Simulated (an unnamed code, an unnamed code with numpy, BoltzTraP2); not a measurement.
# Carriers in Cd2SeS (invented, CuAu-ordered zincblende type), part 3 of 3

Aim: where do the bands of Cd2SeS (invented, CuAu-ordered zincblende type) have their extrema, how heavy are electrons and holes, and what Seebeck coefficient follows?

unnamed code; DFT PBE, scalar-relativistic, plane waves, PAW.

So far, gap on the ground-state mesh (eV): step 2 (a first look on a coarse mesh) 0.828; step 3 (rough relaxation) 0.708; step 4 (relaxation) 0.711; step 5 (tight relaxation) 0.711; step 7 (effective masses) 0.711.

## (9) BoltzTraP2 (continued)

Resolved: 1.6 or more steps of the interpolation mesh to the thermal or Fermi wavevector, and some 400 points in the thermal shell; interpolated between the rows of .condtens and .halltens to the stated doping; y agrees with x. Transport, by row:

| T (K) | doping (cm^-3, + holes) | mu - E_VBM (eV) | S x (uV/K) | S z (uV/K) | sigma/tau x (1/(Ω m s)) | sigma/tau z (1/(Ω m s)) | kappa_e/tau x (W/(m K s)) | kappa_e/tau z (W/(m K s)) | R_H xyz, B along z (cm³/C) | resolved by the mesh |
| --- | --- | --- | --- | --- | --- | --- | --- | --- | --- | --- |
| 300 | -1.00e21 | 2.083 | -1.3 | -25 | 5.53e19 | 5.30e19 | 4.65e14 | 4.66e14 | -0.00599 | yes |
| 300 | -3.00e20 | 1.576 | -25.6 | -19.9 | 2.63e19 | 2.46e19 | 2.12e14 | 2.06e14 | -0.022 | no |
| 300 | -1.00e20 | 1.245 | -1.2 | -5.2 | 1.18e19 | 1.32e19 | 1.08e14 | 1.00e14 | -0.0715 | no |
| 300 | -3.00e19 | 1.008 | -30.9 | -29.1 | 7.23e18 | 7.05e18 | 2.72e13 | 2.68e13 | -0.161 | no |
| 300 | -1.00e19 | 0.8662 | -34.6 | -33.9 | 2.21e18 | 2.18e18 | 1.50e13 | 1.49e13 | -0.664 | no |
| 300 | -1.00e18 | 0.7335 | -228.6 | -226.9 | 2.69e17 | 2.73e17 | 1.07e12 | 1.06e12 | -6.32 | no |
| 300 | 1.00e18 | 0.1066 | 588.4 | 579.9 | 3.13e16 | 2.79e16 | 1.99e11 | 1.91e11 | 3.73 | yes |
| 300 | 1.00e19 | 0.0459 | 391.7 | 384.5 | 3.13e17 | 2.77e17 | 2.00e12 | 1.90e12 | 0.373 | yes |
| 300 | 3.00e19 | 0.0148 | 300.8 | 296 | 9.38e17 | 8.21e17 | 6.02e12 | 5.64e12 | 0.124 | yes |
| 300 | 1.00e20 | -0.0248 | 208.5 | 208.6 | 3.13e18 | 2.68e18 | 2.02e13 | 1.83e13 | 0.0386 | yes |
| 300 | 3.00e20 | -0.0737 | 136.2 | 139.8 | 9.41e18 | 8.12e18 | 6.04e13 | 5.29e13 | 0.015 | no |
| 300 | 1.00e21 | -0.1614 | 70.6 | 72.3 | 3.10e19 | 2.78e19 | 2.11e14 | 1.82e14 | 0.00528 | yes |
| 600 | -1.00e21 | 2.078 | -16.3 | -19.4 | 5.85e19 | 5.83e19 | 8.65e14 | 9.04e14 | -0.00562 | yes |
| 600 | -3.00e20 | 1.568 | -28.1 | -31.9 | 2.73e19 | 2.67e19 | 4.03e14 | 4.28e14 | -0.0206 | no |
| 600 | -1.00e20 | 1.24 | -36.7 | -35.5 | 1.29e19 | 1.32e19 | 1.92e14 | 1.86e14 | -0.0639 | no |
| 600 | -3.00e19 | 0.996 | -68 | -67.2 | 5.59e18 | 5.46e18 | 6.85e13 | 6.79e13 | -0.204 | no |
| 600 | -1.00e19 | 0.8513 | -117.1 | -116 | 2.12e18 | 2.09e18 | 2.86e13 | 2.83e13 | -0.652 | no |
| 600 | -1.00e18 | 0.6769 | -292.1 | -290.2 | 2.43e17 | 2.43e17 | 2.42e12 | 2.40e12 | -6.41 | no |
| 600 | 1.00e18 | 0.2755 | 687.6 | 686 | 3.12e16 | 2.73e16 | 5.61e11 | 5.06e11 | 4.21 | yes |
| 600 | 1.00e19 | 0.1558 | 495.9 | 495.3 | 3.11e17 | 2.71e17 | 3.71e12 | 3.16e12 | 0.444 | yes |
| 600 | 3.00e19 | 0.0975 | 402.3 | 401.8 | 9.32e17 | 8.14e17 | 1.11e13 | 9.41e12 | 0.149 | yes |
| 600 | 1.00e20 | 0.0302 | 301.6 | 301.5 | 3.10e18 | 2.71e18 | 3.71e13 | 3.12e13 | 0.0454 | yes |
| 600 | 3.00e20 | -0.0404 | 214.4 | 214.1 | 9.29e18 | 8.12e18 | 1.12e14 | 9.29e13 | 0.0157 | yes |
| 600 | 1.00e21 | -0.1453 | 130.5 | 126.7 | 3.05e19 | 2.68e19 | 3.89e14 | 3.15e14 | 0.00487 | yes |
| 900 | -1.00e21 | 2.068 | -28.1 | -25.3 | 5.82e19 | 5.90e19 | 1.29e15 | 1.32e15 | -0.00564 | yes |
| 900 | -3.00e20 | 1.557 | -39.9 | -42.6 | 2.71e19 | 2.73e19 | 5.86e14 | 6.05e14 | -0.0206 | yes |
| 900 | -1.00e20 | 1.226 | -61.5 | -62.5 | 1.28e19 | 1.28e19 | 2.69e14 | 2.68e14 | -0.0639 | no |
| 900 | -3.00e19 | 0.9748 | -104.1 | -104.6 | 5.16e18 | 5.06e18 | 9.83e13 | 9.83e13 | -0.214 | no |
| 900 | -1.00e19 | 0.8193 | -166.1 | -165.4 | 1.99e18 | 1.96e18 | 3.68e13 | 3.66e13 | -0.65 | no |
| 900 | -1.00e18 | 0.6115 | -310.3 | -312 | 2.59e17 | 2.56e17 | 1.08e13 | 9.82e12 | -5.39 | no |
| 900 | 1.00e18 | 0.4567 | 107.1 | 61.3 | 7.27e16 | 6.76e16 | 2.62e13 | 2.38e13 | -9.14 | yes |
| 900 | 1.00e19 | 0.2897 | 537 | 528.2 | 3.08e17 | 2.66e17 | 1.12e13 | 9.83e12 | 0.372 | yes |
| 900 | 3.00e19 | 0.2035 | 458.4 | 451.8 | 9.12e17 | 7.86e17 | 1.77e13 | 1.38e13 | 0.148 | yes |
| 900 | 1.00e20 | 0.1064 | 358 | 351.4 | 3.03e18 | 2.61e18 | 5.29e13 | 4.00e13 | 0.0453 | yes |
| 900 | 3.00e20 | 0.0108 | 267.5 | 260.1 | 9.05e18 | 7.78e18 | 1.58e14 | 1.18e14 | 0.0152 | yes |
| 900 | 1.00e21 | -0.1161 | 175.7 | 165.2 | 2.96e19 | 2.52e19 | 5.30e14 | 3.88e14 | 0.0045 | yes |

Where its mesh resolves the carriers it lies within 6 µV/K of the own sums, in the mean over directions.

## (10) What came out

* gap: 0.711 eV, direct
* valence-band maximum: Γ
* conduction-band minimum: Γ
* electron masses (mₑ): 0.0801, 0.0801, 0.0826
* hole masses along [100], from the top branch down (mₑ): 3.72, 0.0767, 0.781
* hole masses along [001], from the top branch down (mₑ): 0.812, 0.812, 0.0863
* Seebeck coefficient at 300 K, p-type 1e19 cm⁻³ (x, y, z): 394, 394, 387 µV/K

What this shows: Cd2SeS (invented, CuAu-ordered zincblende type) has a direct gap of 0.71 eV at this level, from Γ to Γ, with conductivity masses of 0.081 mₑ (from the curvature) for electrons and 0.94 mₑ (thermal average) for holes. The conduction valley is nearly isotropic. It turns non-parabolic quickly (1.3 per eV), so the mass rises with filling. The valence top is 2-fold degenerate, so holes have several branches whose masses depend on direction. At 1e20 cm⁻³ and 300 K the power factor over τ is larger for holes, by a factor of 23; equal relaxation times are assumed, which favours heavy bands. At low doping and high temperature, carriers excited across this gap cut the Seebeck coefficient and raise the Lorenz number. BoltzTraP2 and the finer own interpolation differ by 0 µV/K in the median over 17 shared points, 6 at most. In a two-band k·p picture mₑ/m* = 1 + E_P/E_g, which gives a Kane energy of 8 eV: the mass scales with the gap, so a level that opens the gap makes the electrons heavier. Between 1e17 and 1e18 cm⁻³ the Seebeck coefficient of holes falls by 198 µV/K, the (k/e) ln 10 = 198 µV/K a decade of a non-degenerate gas. At 300 K and 1e18 cm⁻³ the holes give a Lorenz number of 2.14e-8 V²/K², against 1.86e-8 for one parabolic band: non-parabolic or further bands raise it, and so does an edge that the interpolation resolves poorly, so the value is rough. Semilocal functionals usually give gaps that are too small, and light masses that are too light along with them. Spin–orbit coupling is left out, which can shift and split bands of the heavier elements. The structure was built on a prototype and is not known to exist; its stability against other structures was not tested.

Measured cost of this study's runs, whether or not they are used above (PBE, Cd2SeS, 4 atoms), all on 2 threads of Arm Neoverse V1, shared host:

| program | run | k-mesh | cutoff | dense mesh | runs | wall time |
| --- | --- | --- | --- | --- | --- | --- |
| unnamed code | SCF | 4×4×4 | 420 eV | – | 1 | 3.9 s |
| unnamed code | cell relaxation | 6×6×4 | 420 eV | – | 1 | 27 s |
| unnamed code | cell relaxation | 6×6×6 | 420 eV | – | 2 | 27 to 33 s each |
| unnamed code | SCF, dense-mesh levels and bands, from a saved state | 6×6×6 | 420 eV | 14×14×10 | 1 | 51 s |
| unnamed code | SCF and states at listed k-points, from a saved state | 6×6×6 | 420 eV | – | 1 | 38 s |
| BoltzTraP2 | BoltzTraP2 interpolation and integration | – | – | 14×14×10 | 1 | 5.2 s |

[Hosts, paths, dates, database ids (printed as entryN), source tags and the programs' standing remarks are cut or masked in the printed files.]
